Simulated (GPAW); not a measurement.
# 1T-GeBr2 monolayer in an electric field

Aim: the dipole that a field along the normal induces in 1T-GeBr2 monolayer.

Calculated with GPAW 26.7.0; GPAW, PAW setups; layer in a repeated cell with vacuum, relaxation of atoms and in-plane cell, in the first sound run; inputs show where later runs differ.

This is a report of a sequence of runs, with most program output left out.

### 1. The structure

The cell holds 3 atoms: 2 Br and 1 Ge. Its edges and angles: a = 3.289 Å, b = 3.289 Å, c = 20.803 Å, α = 90.0°, β = 90.0°, γ = 120.0°. Vacuum lies along c.

### 2. Relaxation

The atoms are relaxed first, since the surface dipole, and with it the work function, follows the positions of the outer layers.

Contents of run.py:

```python
import json
import numpy as np
from ase import Atoms
from ase.filters import FrechetCellFilter
from ase.optimize import BFGS
from gpaw import GPAW, PW

slab = Atoms(
    ['Br', 'Ge', 'Br'],
    positions=[
        [1.64437, 0.94938, 9.00000],
        [0.00000, 0.00000, 10.40155],
        [-0.00000, 1.89875, 11.80309]],
    cell=[[3.28874, 0.0, 0.0], [-1.64437, 2.84813, 0.0], [0.0, 0.0, 20.8031]],
    pbc=[True, True, True])

slab.calc = GPAW(mode=PW(600), xc='PBE', kpts={'size': (12, 12, 1), 'gamma': True},
                 occupations={'name': 'fermi-dirac', 'width': 0.05}, nbands='200%',
                 convergence={'density': 1e-05}, maxiter=200,
                 symmetry={'tolerance': 1e-3}, txt='slab.txt')
result = {}
# The in-plane cell is free; stress needs a cell that repeats along all three vectors
path = []
opt = BFGS(FrechetCellFilter(slab, mask=[1, 1, 0, 0, 0, 1]), maxstep=0.2)
opt.attach(lambda: path.append((slab.get_potential_energy(), slab.positions.tolist(), slab.get_forces().tolist())))
result['relaxed'] = bool(opt.run(fmax=0.02, steps=45))
result['path'] = path
result['cell'] = slab.cell.tolist()
print('in-plane lattice', slab.cell.cellpar().round(4)[[0, 1, 5]])
energy = slab.get_potential_energy()
fermi = slab.calc.get_fermi_level()
v = slab.calc.get_electrostatic_potential().mean((0, 1)) - fermi
n = slab.calc.get_pseudo_density().mean((0, 1))
L = slab.cell[2, 2]
z = np.arange(len(v)) * L / len(v)
low, high = slab.positions[:, 2].min(), slab.positions[:, 2].max()
below, above = np.interp([low - 6.8, high + 6.8], z, v)
slopes = [np.interp(x, z, np.gradient(v, z)) for x in (low - 6.8, high + 6.8)]
eps = np.array([[slab.calc.get_eigenvalues(k, s) for k in range(len(slab.calc.get_ibz_k_points()))]
                for s in range(slab.calc.get_number_of_spins())]) - fermi
top, bottom = eps[eps < 0].max(), eps[eps > 0].min()
dipole = slab.get_dipole_moment()[2]
print(f'energy {energy:.4f} eV, Fermi level {fermi:.4f} eV, dipole {dipole:.5f} e A')
print(f'potential 6.8 A off the faces, from the Fermi level: lower {below:.4f} eV, upper {above:.4f} eV')
print(f'slope of the potential there: lower {slopes[0]:.5f}, upper {slopes[1]:.5f} eV/A')
print(f'nearest levels on the mesh: {top:.4f} and {bottom:.4f} eV')
print('magnetic moment', round(slab.get_magnetic_moment(), 3))
result.update(energy=energy, fermi=fermi, dipole=dipole, below=below, above=above, slopes=slopes, edges=[top, bottom],
              z=z.tolist(), v=v.tolist(), n=n.tolist(), positions=slab.positions.tolist(),
              forces=slab.get_forces(apply_constraint=False).tolist(), moments=slab.get_magnetic_moments().tolist())
json.dump(result, open('result.json', 'w'))
```

The run is started by

```
$ OMP_NUM_THREADS=1 OPENBLAS_NUM_THREADS=1 python run.py
```

Elapsed: 15 min, on 1 thread of Intel Xeon Platinum 8259CL at 2.50GHz (Skylake/Cascade Lake), shared host; peak memory 0.52 GiB.

Numbers from this step:

| Quantity | Value |
| --- | --- |
| dipole along the normal | 5.35e-4 e·Å |
| levels nearest the Fermi level on the mesh | -1.191, 1.158 eV from the Fermi level |

Electrostatic potential energy of an electron (without an applied field's), less the Fermi level, planar mean against z:

```
z (Å)  electrostatic potential energy of an electron (without an applied field's), less the Fermi level, planar mean (eV)
    0                                                                                                                5.42
    1                                                                                                                5.42
    2                                                                                                                5.42
    3                                                                                                                5.42
    4                                                                                                                5.42
    5                                                                                                                5.42
    6                                                                                                                5.41
    7                                                                                                                5.29
    8                                                                                                                2.28
    9                                                                                                               -8.56
   10                                                                                                               -5.22
   11                                                                                                               -2.70
   12                                                                                                               -9.93
   13                                                                                                                3.74
   14                                                                                                                5.35
   15                                                                                                                5.42
   16                                                                                                                5.42
   17                                                                                                                5.42
   18                                                                                                                5.42
   19                                                                                                                5.42
   20                                                                                                                5.42
```

Pseudo valence density, planar mean against z:

```
z (Å)  pseudo valence density, planar mean (e/Å³)
  5.0                                      1.4e-5
  5.5                                      6.5e-5
  6.0                                      3.2e-4
  6.5                                     0.00154
  7.0                                     0.00757
  7.5                                      0.0372
  8.0                                       0.154
  8.5                                       0.284
  9.0                                       0.297
  9.5                                       0.276
 10.0                                       0.209
 10.5                                      0.0505
 11.0                                       0.245
 11.5                                       0.306
 12.0                                       0.273
 12.5                                       0.259
 13.0                                      0.0910
 13.5                                      0.0197
 14.0                                     0.00400
 14.5                                      8.2e-4
 15.0                                      1.7e-4
 15.5                                      3.6e-5
 16.0                                      7.2e-6
```

The relaxation lowered the energy of the cell by 4.72 eV (energies extrapolated to zero smearing; the optimiser's log prints free energies). The largest force left on a free atom is 0.0017 eV/Å.

### 3. The slab's potential

The work function is the vacuum plateau of the electrostatic potential less the Fermi level; a dipole layer lets the two faces have plateaus of their own.

This step: GPAW, PAW setups; slab in vacuum (GPAW 26.7.0).

The cell differs from the one that the last finished run ended in (c 20.803 → 21.209 Å).

Edit run.py of step 2 so:

```diff
@@ -3,4 +3,2 @@
 from ase import Atoms
-from ase.filters import FrechetCellFilter
-from ase.optimize import BFGS
 from gpaw import GPAW, PW
@@ -10,21 +8,14 @@
     positions=[
-        [1.64437, 0.94938, 9.00000],
-        [0.00000, 0.00000, 10.40155],
-        [-0.00000, 1.89875, 11.80309]],
-    cell=[[3.28874, 0.0, 0.0], [-1.64437, 2.84813, 0.0], [0.0, 0.0, 20.8031]],
-    pbc=[True, True, True])
+        [2.03345, 1.17402, 9.00000],
+        [-0.00000, -0.00000, 10.60433],
+        [0.00000, 2.34802, 12.20865]],
+    cell=[[4.0669, -0.0, 0.0], [-2.03345, 3.52203, 0.0], [0.0, 0.0, 21.2086]],
+    pbc=[True, True, False])
 
-slab.calc = GPAW(mode=PW(600), xc='PBE', kpts={'size': (12, 12, 1), 'gamma': True},
+slab.calc = GPAW(mode=PW(400), xc='PBE', kpts={'size': (12, 12, 1), 'gamma': True},
                  occupations={'name': 'fermi-dirac', 'width': 0.05}, nbands='200%',
                  convergence={'density': 1e-05}, maxiter=200,
+                 poissonsolver={'dipolelayer': 'xy'},
                  symmetry={'tolerance': 1e-3}, txt='slab.txt')
 result = {}
-# The in-plane cell is free; stress needs a cell that repeats along all three vectors
-path = []
-opt = BFGS(FrechetCellFilter(slab, mask=[1, 1, 0, 0, 0, 1]), maxstep=0.2)
-opt.attach(lambda: path.append((slab.get_potential_energy(), slab.positions.tolist(), slab.get_forces().tolist())))
-result['relaxed'] = bool(opt.run(fmax=0.02, steps=45))
-result['path'] = path
-result['cell'] = slab.cell.tolist()
-print('in-plane lattice', slab.cell.cellpar().round(4)[[0, 1, 5]])
 energy = slab.get_potential_energy()
```

The job ended after 49 s (1 thread; peak memory 0.23 GiB).

This step gave:

```yaml
dipole_along_the_normal: 0.001222 e·Å
levels_nearest_the_fermi_level_on_the_mesh: -1.418, 0.9304 eV from the Fermi level
upper_work_function: 5.188 eV
lower_work_function: 5.196 eV
upper_ionisation_energy: 6.606 eV
```

Table of electrostatic potential energy of an electron (without an applied field's), less the Fermi level, planar mean by z:

z (Å), electrostatic potential energy of an electron (without an applied field's), less the Fermi level, planar mean (eV) and a bar from the least value:
```
      0.0        5.2 ##############################
      0.5        5.2 ##############################
      1.0        5.2 ##############################
      1.5        5.2 ##############################
      2.0        5.2 ##############################
      2.5        5.2 ##############################
      3.0        5.2 ##############################
      3.5        5.2 ##############################
      4.0        5.2 ##############################
      4.5        5.2 ##############################
      5.0        5.2 ##############################
      5.5        5.2 ##############################
      6.0        5.2 ##############################
      6.5        5.2 ##############################
      7.0        5.1 ##############################
      7.5        4.9 #############################
      8.0        3.5 ###########################
      8.5       -2.2 ################
      9.0      -10.2 
      9.5       -4.1 ############
     10.0       -2.9 ##############
     10.5       -9.8 #
     11.0       -5.6 #########
     11.5       -2.2 ###############
     12.0       -8.7 ###
     12.5       -6.4 #######
     13.0        2.0 ########################
     13.5        4.5 #############################
     14.0        5.1 ##############################
     14.5        5.2 ##############################
     15.0        5.2 ##############################
     15.5        5.2 ##############################
     16.0        5.2 ##############################
     16.5        5.2 ##############################
     17.0        5.2 ##############################
     17.5        5.2 ##############################
     18.0        5.2 ##############################
     18.5        5.2 ##############################
     19.0        5.2 ##############################
     19.5        5.2 ##############################
     20.0        5.2 ##############################
     20.5        5.2 ##############################
     21.0        5.2 ##############################
```

Pseudo valence density, planar mean against z:

```
z (Å)  pseudo valence density, planar mean (e/Å³)
 0.00                                     -9.1e-7
 0.65                                      9.0e-7
 1.08                                      9.0e-7
 1.73                                     -8.8e-7
 2.16                                     -8.6e-7
 2.81                                      8.3e-7
 3.46                                     -7.0e-7
 3.90                                     -4.8e-7
 4.54                                      2.4e-6
 5.19                                      1.2e-5
 5.63                                      5.0e-5
 6.28                                      3.9e-4
 6.71                                     0.00151
 7.36                                      0.0120
 8.01                                      0.0914
 8.44                                       0.241
 9.09                                       0.278
 9.74                                       0.269
10.17                                       0.226
10.82                                       0.112
11.25                                       0.248
11.90                                       0.311
12.55                                       0.283
12.98                                       0.162
13.63                                      0.0240
14.28                                     0.00300
14.72                                      7.6e-4
15.37                                      9.9e-5
15.80                                      2.6e-5
16.45                                      2.8e-6
17.10                                      1.2e-6
17.53                                      8.7e-7
18.18                                     -7.9e-7
18.83                                      8.5e-7
19.26                                      8.7e-7
19.91                                     -8.9e-7
20.34                                     -9.0e-7
20.99                                      9.1e-7
```

The layer is gapped, so the Fermi level lies somewhere inside the gap, set by smearing and numerics, and these work functions are no property of the material; the band edges below the vacuum level are. The potential is flat to 6.8e-5 eV/Å where it is read, so the vacuum is wide enough.

### 4. Field on

A uniform field along the normal polarises the slab; the atoms stay fixed, so this is the electronic response alone.

Edit run.py of step 3 so:

```diff
@@ -4,2 +4,3 @@
 from gpaw import GPAW, PW
+from gpaw.external import ConstantElectricField
 
@@ -18,2 +19,3 @@
                  poissonsolver={'dipolelayer': 'xy'},
+                 external=ConstantElectricField(-0.2, [0, 0, 1]),
                  symmetry={'tolerance': 1e-3}, txt='slab.txt')
```

Elapsed: 1.8 min, on 1 thread; peak memory 0.4 GiB.

Numbers from this step:

| Quantity | Value |
| --- | --- |
| dipole along the normal | -0.07645 e·Å |
| levels nearest the Fermi level on the mesh | -1.384, 0.9632 eV from the Fermi level |
| potential below the slab, the applied field's own ramp left out | 4.744 eV from the Fermi level |
| potential above the slab, the applied field's own ramp left out | 5.710 eV from the Fermi level |

The electrostatic potential energy of an electron (without an applied field's), less the Fermi level, planar mean by z:

z (Å), electrostatic potential energy of an electron (without an applied field's), less the Fermi level, planar mean (eV) and a bar from the least value:
```
        0        5.2 #############################
        1        4.7 ############################
        2        4.7 ############################
        3        4.7 ############################
        4        4.7 ############################
        5        4.7 ############################
        6        4.7 ############################
        7        4.7 ############################
        8        3.1 #########################
        9      -10.4 
       10       -3.0 ##############
       11       -5.4 #########
       12       -8.4 ####
       13        2.4 ########################
       14        5.6 ##############################
       15        5.7 ##############################
       16        5.7 ##############################
       17        5.7 ##############################
       18        5.7 ##############################
       19        5.7 ##############################
       20        5.7 ##############################
       21        5.5 ##############################
```

Force by atom:

```
atom  x (eV/Å)  y (eV/Å)  z (eV/Å)    size
 Br1    0.0000    0.0000    0.0350  0.0350
 Ge2    0.0000    0.0000   -0.0775  0.0775
 Br3    0.0000    0.0000    0.0424  0.0424
```

The dipole is now -0.0765 e Å, against 0.0012 in the run without a field.

### 5. In a field

Edit run.py of step 4 so:

```diff
@@ -19,3 +19,3 @@
                  poissonsolver={'dipolelayer': 'xy'},
-                 external=ConstantElectricField(-0.2, [0, 0, 1]),
+                 external=ConstantElectricField(-0.1, [0, 0, 1]),
                  symmetry={'tolerance': 1e-3}, txt='slab.txt')
```

It took 1.9 min on 1 thread; peak memory 0.4 GiB.

This step gave:

```
dipole along the normal                                         : -0.03822 e·Å
levels nearest the Fermi level on the mesh                      : -1.377, 0.9709 eV from the Fermi level
potential below the slab, the applied field's own ramp left out : 4.992 eV from the Fermi level
potential above the slab, the applied field's own ramp left out : 5.475 eV from the Fermi level
```

Table of electrostatic potential energy of an electron (without an applied field's), less the Fermi level, planar mean by z:

```
z (Å)  electrostatic potential energy of an electron (without an applied field's), less the Fermi level, planar mean (eV)
    0                                                                                                                5.23
    1                                                                                                                4.99
    2                                                                                                                4.99
    3                                                                                                                4.99
    4                                                                                                                4.99
    5                                                                                                                4.99
    6                                                                                                                4.99
    7                                                                                                                4.92
    8                                                                                                                3.36
    9                                                                                                               -10.3
   10                                                                                                               -2.94
   11                                                                                                               -5.47
   12                                                                                                               -8.55
   13                                                                                                                2.25
   14                                                                                                                5.33
   15                                                                                                                5.47
   16                                                                                                                5.47
   17                                                                                                                5.47
   18                                                                                                                5.47
   19                                                                                                                5.47
   20                                                                                                                5.47
   21                                                                                                                5.38
```

The dipole is now -0.0382 e Å, against 0.0012 in the run without a field.

### 6. Field on

Edit run.py of step 5 so:

```diff
@@ -19,3 +19,3 @@
                  poissonsolver={'dipolelayer': 'xy'},
-                 external=ConstantElectricField(-0.1, [0, 0, 1]),
+                 external=ConstantElectricField(-0.05, [0, 0, 1]),
                  symmetry={'tolerance': 1e-3}, txt='slab.txt')
```

Wall time 2 min (1 thread); peak memory 0.4 GiB.

[end of part 1 of 3]

[Logs are printed without paths, hosts, clocks, repeated set-up lines and the standing remarks that a program may print on its own settings, such as how far it seeks lower states.]

[Hosts, paths, dates, database ids (printed as entryN), source tags and the programs' standing remarks are cut or masked in the printed files.]
